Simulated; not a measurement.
# One crystal, many levels of theory: WS2/WS2 (bilayer of trigonal-prismatic sheets, stacked parallel), part 2 of 2

Wanted: a ladder of band gaps for WS2/WS2 (bilayer of trigonal-prismatic sheets, stacked parallel), from density functionals to G0W0.

Density functionals, hybrids and G0W0, plane waves, PAW. Known limits of the many-body steps: finite bands, screening cutoff and k mesh; no spin-orbit coupling in G0W0.

So far. Step 2 (PBE on the 9×9×1 mesh): Over mesh and path the gap is 1.661 eV, from k = Γ to k = (0.167, 0.167, 0.000). The least direct gap found is 1.908 eV, at k = (0.333, 0.333, 0.000). On the 9×9×1 mesh alone the same run gives 1.747 eV, so that mesh misses an edge of PBE: 1.747 − 1.661 = +0.086 eV. The program's warnings for this run: xc potential rough in thin density.

## Step 4: HSE06 on the 9×9×1 mesh

HSE06 mixes in a quarter of exact exchange at short range.

This step: DFT, HSE06, plane waves, PAW; PAW set soft_1.

input.yaml reads:

```yaml
crystal:
  lattice:
    - [3.1569631836, 0.0, 0.0]
    - [-1.5784815918, 2.7340103158, 0.0]
    - [0.0, 0.0, 42.9]
  atoms:
    - { symbol: W, position: [0.3333333333, 0.6666666667, 0.4221039433] }
    - { symbol: S, position: [0.6666666667, 0.3333333333, 0.4588163664] }
    - { symbol: S, position: [0.6666666667, 0.3333333333, 0.385347574] }
    - { symbol: W, position: [0.3333333333, 0.6666666667, 0.5778960567] }
    - { symbol: S, position: [0.6666666667, 0.3333333333, 0.614652426] }
    - { symbol: S, position: [0.6666666667, 0.3333333333, 0.5411836336] }
  periodic: [true, true, false]
kpoints:
  mp_grid: { grid: [9, 9, 1] }
  band_path:
    path:
      - [0.0, 0.0, 0.0]
      - [0.5, 0.0, 0.0]
      - [0.3333333333, 0.3333333333, 0.0]
      - [0.1666666667, 0.1666666667, 0.0]
    npoints: 1
hamiltonian:
  xc: hse06
  pseudopotentials: { kind: paw, paw: { folder: soft_1 } }
scf:
  occupations: { method: fixed }
  n_extra_bands: 6
output:
  eigenvalues: true
```

Started as:

```
$ dft run input.yaml --threads 3 --pin off --max-ram 92160MiB --backend cuda --events-out ev --progress --plain --runs-dir out --devices 1 --max-vram 13GiB
```

Numbers of over 12 decimals in the logs are rounded to 6 here.

The log of the run:

```text
[...]
GPUs: using 1 of 1 available (devices: 1).
[...]
davidson cushion auto → on  (no smearing: the cushion is to keep the highest requested band from converging to the state above it; pin scf.eigensolver.cushion to override)
[...]
GPU FFT provider: cuFFT
GPU libraries: cuBLAS 13.8.2, cuFFT 12.4.0, cuSOLVER 12.3.4
Crystal: 6 atoms, lattice volume = 370.277 Å³
Basis set: ecut = 420 eV, 7163 PW (Γ)
[...]
k-point 0: bands = [... 22 lower, -7.8746, -7.8746, -6.4605, -5.9262, -2.4368, -2.4368, -2.4015, -2.4015, ... 2 higher]
  k-point 1: bands = [... 22 lower, -7.8905, -7.5792, -6.5431, -6.1265, -2.9110, -2.7117, -2.5801, -2.5407, ... 2 higher]
  k-point 2: bands = [... 22 lower, -8.2450, -7.8029, -7.0307, -6.8374, -3.4035, -3.0017, -2.8471, -2.7989, ... 2 higher]
  k-point 11: bands = [... 22 lower, -9.1735, -8.7473, -6.1171, -6.0689, -3.6638, -3.6633, -2.2131, -1.8515, ... 2 higher]
  the weakly bound empty levels are not read free of the cell's end (exact_exchange)
[key lines of the parts left out:]
Free energy (F): -24388.954297 eV
Fermi energy:    -5.926229 eV
```

Wall time 43 s (1 × NVIDIA H100 80GB HBM3 (shared by 6 runs) with 3 threads of AMD EPYC 7R13 (Zen 3), shared host); peak memory 1.9 GiB; 52 s of CPU time.

Numbers from this step:

```
gap                             : 2.254 eV
valence top at                  : Γ
conduction bottom at            : k = (0.167, 0.167, 0.000)
least direct gap                : 2.405 eV
ionisation potential (top face) : 5.926 eV
electron affinity (top face)    : 3.673 eV
exact-exchange fraction         : 0.25
```

Over mesh and listed points the gap is 2.254 eV, from k = Γ to k = (0.167, 0.167, 0.000). The least direct gap found is 2.405 eV, at k = (0.333, 0.333, 0.000). On the 9×9×1 mesh alone the same run gives 2.262 eV, so that mesh misses an edge of HSE06: 2.262 − 2.254 = +0.008 eV. HSE06 against PBE: 2.254 − 1.661 = +0.593 eV, with the same mesh, files and cutoff, and both edges at the same k points.

## Step 5: G0W0@PBE, 9×9×1 mesh, 601 empty bands, screening to 80 eV, PAW set soft_1 files

G0W0 replaces the xc potential by a self-energy built once from the orbitals of the start. Levels are corrected in the window of bands that the input names, at points of the mesh.

This step: G0W0 on PBE, plane waves, PAW; PAW set soft_1.

Edit input.yaml of step 4 so:

```diff
@@ -15,11 +15,4 @@
   mp_grid: { grid: [9, 9, 1] }
-  band_path:
-    path:
-      - [0.0, 0.0, 0.0]
-      - [0.5, 0.0, 0.0]
-      - [0.3333333333, 0.3333333333, 0.0]
-      - [0.1666666667, 0.1666666667, 0.0]
-    npoints: 1
 hamiltonian:
-  xc: hse06
+  xc: pbe
   pseudopotentials: { kind: paw, paw: { folder: soft_1 } }
@@ -27,4 +20,8 @@
   occupations: { method: fixed }
-  n_extra_bands: 6
-output:
-  eigenvalues: true
+  convergence: { dr2_threshold: 1.0e-10 }
+gw:
+  n_empty_bands: 601
+  ecut_chi: 80.0
+  qp_bands: [v2, c2]
+  qp_kpoints: band_edges
+  screening: { model: contour_deformation }
```

The log of the run:

```text
GPUs: using 1 of 1 available (devices: 1).
[...]
GPU FFT provider: cuFFT
GPU libraries: cuBLAS 13.8.2, cuFFT 12.4.0, cuSOLVER 12.3.4
Crystal: 6 atoms, lattice volume = 370.277 Å³
Basis set: ecut = 420 eV, 7163 PW (Γ)
Bands: 32, of which v1, the nominal top of the filled ones, is band 26 counted from 1 (25 counted from 0)
Symmetry: 12 space group operations
[...]
k-points: 12 of 81 (time reversal used)
[...]
1    28     -2.9809   -13.4199    -3.8134   -17.7856  0.7416    -2.4213    -2.4286  root
[...]
11    25     -5.7113   -18.7404     0.5199   -18.0542  0.7491    -5.8779    -5.8775  root
    11    26     -5.6652   -18.8836     0.5076   -18.2219  0.7490    -5.8196    -5.8192  root
    11    27     -3.7569   -15.8357    -3.5368   -19.9131  0.7491    -3.2111    -3.2164  root
    11    28     -3.7563   -15.8439    -3.5334   -19.9179  0.7491    -3.2105    -3.2158  root
[key lines of the parts left out:]
SCF converged after 14 iterations
Free energy (F): -24385.006515 eV
Fermi energy:    -5.505543 eV
```

Wall time 3.8 min (1 × NVIDIA H100 80GB HBM3 (shared by 6 runs) with 3 threads); peak memory 3 GiB; 6 min of CPU time.

This step gave:

```yaml
bands_summed: 627
plane_waves_in_the_screening_matrix: 579
g0w0_gap_over_the_corrected_points: 2.391 eV
k_of_the_valence_top: 0, 0, 0
k_of_the_conduction_bottom: 0.1111, 0.2222, 0
starting_gap_on_the_mesh: 1.747 eV
z_at_the_valence_top: 0.7463
z_at_the_conduction_bottom: 0.7539
least_direct_g0w0_gap_over_the_corrected_points: 2.603 eV
```

Over 10 of 12 irreducible mesh points the G0W0 gap is 2.391 eV, from k = Γ to k = (0.111, 0.222, 0.000). The PBE gap of this run on the mesh is 1.747 eV. The two states that bound the G0W0 gap lie that far apart at the start, so the correction of the gap is 2.391 − 1.747 = +0.644 eV.

## Step 6: All levels together

Each gap is the least one over the points named; times are wall times on shared hosts, not benchmarks. A G0W0 time includes the run's own self-consistent start. Runs with listed points see these and the mesh alone, so an edge that moves elsewhere is missed. Rows marked * are further runs, not shown as steps, whose inputs differ from the G0W0 step on the same start in the columns given; solver thresholds can differ too.

| level | mesh | files, cutoff | bands summed, screening | points | gap (eV) | valence top | conduction bottom | least direct gap (eV) | time |
| --- | --- | --- | --- | --- | --- | --- | --- | --- | --- |
| PBE | 9×9×1 | soft_1 PAW, 420 eV | - | mesh and path | 1.661 | Γ | (0.167, 0.167, 0.000) | 1.908 | 18 s |
| PBE+SOC | 9×9×1 | soft_1 PAW, 420 eV | - | mesh and listed points | 1.479 | (0.333, 0.333, 0.000) | (0.167, 0.167, 0.000) | 1.641 | 15 s |
| HSE06 | 9×9×1 | soft_1 PAW, 420 eV | - | mesh and listed points | 2.254 | Γ | (0.167, 0.167, 0.000) | 2.405 | 43 s |
| G0W0@PBE* | 9×9×1 | soft_1 PAW, 420 eV | 271, 44 eV | 10 of 12 irreducible mesh points | 2.355 | Γ | (0.111, 0.222, 0.000) | 2.630 | 44 s |
| G0W0@PBE | 9×9×1 | soft_1 PAW, 420 eV | 627, 80 eV | 10 of 12 irreducible mesh points | 2.391 | Γ | (0.111, 0.222, 0.000) | 2.603 | 3.8 min |

## Step 7: Outcome

```yaml
pbe_over_mesh_and_path: 1.661 eV
pbe_soc_over_mesh_and_listed_points: 1.479 eV
hse06_over_mesh_and_listed_points: 2.254 eV
g0w0_pbe_627_bands_9x9x1_over_10_of_12_irreducible_mesh_points: 2.391 eV
known_limits: finite bands, screening cutoff and k mesh; no spin-orbit coupling in G0W0
```

What this shows: The rows run from 1.479 eV (PBE+SOC) to 2.391 eV (G0W0@PBE (627 bands, 9×9×1)). They differ in bands and screening cutoff of G0W0 and the points over which the gap was sought as well as in level, so only pairs that share these are like for like. HSE06 against PBE: 2.254 − 1.661 = +0.593 eV, with the same mesh, files and cutoff, and both edges at the same k points. G0W0@PBE (627 bands, 9×9×1) moves the gap of its own start on the mesh by 2.391 − 1.747 = +0.644 eV, between the same two levels. Over mesh and path, PBE puts the conduction bottom at k = (0.167, 0.167, 0.000), where no G0W0 correction was computed. The G0W0 gap over the whole zone is therefore not known from this run; at its settings it can only be equal to or under the 2.391 eV found, and no correction is carried over from another point. For the start itself the gap is 1.661 eV over mesh and path and 1.747 eV on the mesh of the G0W0 run. What spin-orbit coupling does to the G0W0 levels was not computed, so no sum with the G0W0 gap is formed. For G0W0@PBE: from 271 bands and 44 eV to 627 bands and 80 eV the gap moves by 2.391 − 2.355 = +0.036 eV; bands and screening cutoff rise together, so their parts are not told apart. Two runs can't test a law of convergence, so the limit is not known. The G0W0 runs are scalar-relativistic. No pair of G0W0 runs that differ in the mesh alone is shown (9×9×1 is a supercell whose nearest images lie 28 Å apart), so the error from the mesh is not known here. G0W0 is shown with one set of atomic data (soft_1 PAW), so the error from the files is not known here.

[Paths, hosts, dates, memory and timing lines, banners, echoed tables and standing remarks are left out of the program output.]

[Logs are printed without paths, hosts, clocks, repeated set-up lines and the standing remarks that a program may print on its own settings, such as how far it seeks lower states.]

[Runs of the session that timed out or met a known fault of the program may be left out.]

[Cells called generated may have been cut or substituted from an entry of the Crystallography Open Database or the Materials Project.]

[Hosts, paths, dates, database ids (printed as entryN), source tags and the programs' standing remarks are cut or masked in the printed files.]
